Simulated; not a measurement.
# Y on Pt(110): change of the work function, part 3 of 3

How does Y on the longbridge site change the work function of Pt(110) as the layer fills?

Plane-wave DFT, PBE, built-in PAW (the session's first sound run).

So far, work function, upper face (eV): step 2 (the clean slab) 5.32; step 5 (the covered slab, k-mesh 8×11×1, coverage 1 ML) 3.43; step 7 (the slab at 0.25 ML, atoms frozen) 3.06; step 8 (the substrate of the 0.25 ML cell alone) 5.39; step 9 (the adsorbate layer of the 0.25 ML cell alone) 2.95.

**11. The same run with other settings**

This step: plane-wave DFT, PBE, built-in PAW, but for the change named below.

System of this step: YPt5 (Y/Pt(110)). The cell holds 6 atoms: 5 Pt and 1 Y. Its edges and angles: a = 3.920 Å, b = 2.772 Å, c = 26.372 Å, α = 90.0°, β = 90.0°, γ = 90.0°. Vacuum lies along c.

A run with a changed input: it repeats the earlier run at 1 ML with scf.mixing.algorithm to broyden, scf.mixing.beta to 0.1, kpoints.mp_grid.shift to [0.5, 0.5, 0.0] and magnetization to spin_polarized: true.

input.yaml reads:

```yaml
crystal:
  lattice:
    - [3.92, 0.0, 0.0]
    - [0.0, 2.7718585823, 0.0]
    - [0.0, 0.0, 26.3719773559]
  atoms:
    - { symbol: Pt, position: [0.0, 0.0, 0.3412713381], spin: 4.0 }
    - { symbol: Pt, position: [0.5, 0.5, 0.393824443], spin: 0.5 }
    - { symbol: Pt, position: [0.0, 0.0, 0.4478150589], spin: -1.0 }
    - { symbol: Pt, position: [0.5, 0.5, 0.5057406552], spin: -0.5 }
    - { symbol: Pt, position: [0.0, 0.0, 0.5523164039], spin: -2.0 }
    - { symbol: "Y", position: [0.5, 0.0, 0.6587286619], spin: -4.0 }
kpoints:
  mp_grid: { grid: [8, 11, 1], shift: [0.5, 0.5, 0.0] }
hamiltonian:
  xc: pbe
scf:
  occupations: { method: fermi_dirac, width: 0.1 }
  convergence: { dr2_threshold: 1.0e-08 }
  mixing: { algorithm: broyden, beta: 0.1 }
efield:
  axis: 3
  dipole_correction: true
  ramp_position: 0.97
  ramp_width: 0.06
relax:
  f_tol: 0.02
  max_steps: 60
  constraints: [{ sites: [0, 1] }]
output:
  bader: true
  write_potential: true
  write_density: true
  volumetric_format: npy
magnetization:
  spin_polarized: true
```

Run with:

```bash
dft run input.yaml --threads 8 --pin off --max-ram 12288MiB --backend cpu --events-out ev --progress --plain --runs-dir out
```

The job ended after 6.9 min (8 threads of Arm Neoverse V1, shared host; peak memory 2.8 GiB).

Relaxation path:

| step | energy less that of the first step (eV) | largest force component (eV/Å) |
| --- | --- | --- |
| 1 | 0.0000 | 1.6994 |
| 2 | -0.5282 | 1.6011 |
| 3 | -0.9397 | 1.3517 |
| 4 | -1.1703 | 0.5017 |
| 5 | -1.2383 | 0.1703 |
| 6 | -1.2422 | 0.0136 |

The run keeps the 4 symmetry operations that it works with, so distortions that break them were not tested.

The atoms that moved most (Å):

| atom | dx | dy | dz | length |
| --- | --- | --- | --- | --- |
| Y6 | 0.000 | 0.000 | -0.833 | 0.833 |
| Pt5 | 0.000 | 0.000 | 0.163 | 0.163 |
| Pt3 | 0.000 | 0.000 | 0.035 | 0.035 |
| Pt4 | 0.000 | 0.000 | -0.014 | 0.014 |

Final coordinates:

```cif
data_structure
_symmetry_space_group_name_H-M 'P 1'
_symmetry_Int_Tables_number 1
_cell_length_a 3.9200
_cell_length_b 2.7719
_cell_length_c 26.3720
_cell_angle_alpha 90.000
_cell_angle_beta 90.000
_cell_angle_gamma 90.000
_cell_volume 286.55
loop_
_atom_site_label
_atom_site_type_symbol
_atom_site_fract_x
_atom_site_fract_y
_atom_site_fract_z
_atom_site_occupancy
Pt1 Pt 0.00000 0.00000 0.34127 1
Pt2 Pt 0.50000 0.50000 0.39382 1
Pt3 Pt 0.00000 0.00000 0.44913 1
Pt4 Pt 0.50000 0.50000 0.50519 1
Pt5 Pt 0.00000 0.00000 0.55851 1
Y6 Y 0.50000 0.00000 0.62715 1
```

This step gave:

* energy at zero smearing: -66462.0291 eV
* total moment: -0.4494 μB
* site moments: -0.005425, -6.73e-4, -0.01213, -0.005742, -0.005141, -0.1201 μB
* work function, upper face: 3.469 eV
* work function, lower face: 5.383 eV
* dipole along the normal: 0.1149 e·Å
* step between the vacuum levels: -1.914 eV

Site moment by atom:

| atom | site moment (μB) |
| --- | --- |
| Pt1 | -0.005 |
| Pt2 | -0.001 |
| Pt3 | -0.012 |
| Pt4 | -0.006 |
| Pt5 | -0.005 |
| Y6 | -0.120 |

| quantity | this run | earlier run | difference |
| --- | --- | --- | --- |
| work function, upper face (eV) | 3.469 | 3.435 | 0.034 |
| work function, lower face (eV) | 5.383 | 5.364 | 0.019 |
| dipole along the normal (e·Å) | 0.1149 | 0.1159 | -9.3e-4 |
| total moment (μB) | -0.4494 | 0 | -0.45 |

What moves beyond 0.01 in its unit (for the dipole 0.5 % and 5e-5 e·Å): total moment (-0.449 μB), work function, upper face (+0.0343 eV), work function, lower face (+0.0188 eV) and dipole along the normal (-0.00093 e·Å).

**12. Varying the input: kpoints.mp_grid.shift = [0.5, 0.5, 0.0]**

This step: plane-wave DFT, PBE, built-in PAW.

System of this step: Pt(110). The cell holds 5 atoms: 5 Pt. Its edges and angles: a = 3.920 Å, b = 2.772 Å, c = 23.544 Å, α = 90.0°, β = 90.0°, γ = 90.0°. Vacuum lies along c.

Another changed input: it repeats the earlier run at 0 ML with kpoints.mp_grid.shift to [0.5, 0.5, 0.0].

input.yaml, the sections that differ from step 11:

```yaml
crystal:
  lattice:
    - [3.92, 0.0, 0.0]
    - [0.0, 2.7718585823, 0.0]
    - [0.0, 0.0, 23.5437171645]
  atoms:
    - { symbol: Pt, position: [0.0, 0.0, 0.3822675891] }
    - { symbol: Pt, position: [0.5, 0.5, 0.4411337946] }
    - { symbol: Pt, position: [0.0, 0.0, 0.5] }
    - { symbol: Pt, position: [0.5, 0.5, 0.5588662054] }
    - { symbol: Pt, position: [0.0, 0.0, 0.6177324109] }
scf:
  occupations: { method: fermi_dirac, width: 0.1 }
  convergence: { dr2_threshold: 1.0e-08 }
output:
  write_potential: true
  write_density: true
  volumetric_format: npy
# kpoints, hamiltonian, efield, relax: as in step 11
# magnetization: removed
```

Wall time 18 s (8 threads); peak memory 0.9 GiB; 2.2 min of CPU time.

The steps of the relaxation:

| step | energy less that of the first step (eV) | largest force component (eV/Å) |
| --- | --- | --- |
| 1 | 0.0000 | 1.2628 |
| 2 | -0.0957 | 0.2570 |
| 3 | -0.1006 | 0.0314 |
| 4 | -0.1007 | 0.0009 |

The run keeps the 4 symmetry operations that it works with, so distortions that break them were not tested.

The atoms that moved most (Å):

| atom | dx | dy | dz | length |
| --- | --- | --- | --- | --- |
| Pt4 | 0.000 | 0.000 | 0.184 | 0.184 |
| Pt3 | 0.000 | 0.000 | 0.041 | 0.041 |
| Pt5 | 0.000 | 0.000 | 0.030 | 0.030 |

The relaxed structure:

```xyz
5
Lattice="3.9200 0.0000 0.0000 0.0000 2.7719 0.0000 0.0000 0.0000 23.5437" Properties=species:S:1:pos:R:3
Pt    0.0000    0.0000    9.0000
Pt    1.9600    1.3859   10.3859
Pt    0.0000    0.0000   11.8132
Pt    1.9600    1.3859   13.3413
Pt    0.0000    0.0000   14.5734
```

This step gave:

- energy at zero smearing: -62612.4905 eV
- work function, upper face: 5.327 eV
- work function, lower face: 5.293 eV
- dipole along the normal: -0.002033 e·Å
- step between the vacuum levels: 0.03387 eV

| quantity | this run | earlier run | difference |
| --- | --- | --- | --- |
| work function, upper face (eV) | 5.327 | 5.323 | 0.0044 |
| work function, lower face (eV) | 5.293 | 5.293 | 5.0e-5 |
| dipole along the normal (e·Å) | -0.002033 | -0.001774 | -2.6e-4 |

What moves beyond 0.01 in its unit (for the dipole 0.5 % and 5e-5 e·Å): dipole along the normal (-0.000259 e·Å).

**13. What came out**

```
work function of the clean face                                                           : 5.32 eV
work function at 0.25 ML                                                                  : 3.06 eV
work function at 0.5 ML                                                                   : 2.80 eV
work function at 1 ML                                                                     : 3.43 eV
dipole per adsorbate at 0.25 ML, positive end outwards                                    : 2.73 D
step of the potential from the moved charge at 0.25 ML, upper less lower side, atoms held : -2.38 eV
```

**Reading.** Y lowers the work function of Pt(110) at the lowest coverage, by 2.26 eV: the adsorbate layer has its positive end outwards. The dipole per adsorbate falls from 2.73 to 0.56 D as the layer fills. Neighbouring dipoles depolarise each other, and heights and bonding change with coverage too. The work function passes a minimum near 0.5 ML among the coverages run and rises again. At the highest coverage the adsorbates are pressed to about 2.8 Å, closer than unbonded atoms of this kind usually come, so a real layer may not reach it. The slab has 5 layers, at the tabulated experimental lattice constant, one starting site was run, and quantum-size effects of a slab this thin can reach one or two tenths of an eV. The main runs have no spin polarisation; a magnetic state could lie lower and would change these results.

[Logs are printed without paths, hosts, clocks, repeated set-up lines and the standing remarks that a program may print on its own settings, such as how far it seeks lower states.]

[Hosts, paths, dates, database ids (printed as entryN), source tags and the programs' standing remarks are cut or masked in the printed files.]

[Maps of the electrostatic potential energy from the program leave out the sawtooth potential of an applied field or a dipole correction, so their vacuum need not be flat; planar profiles and work functions include it.]
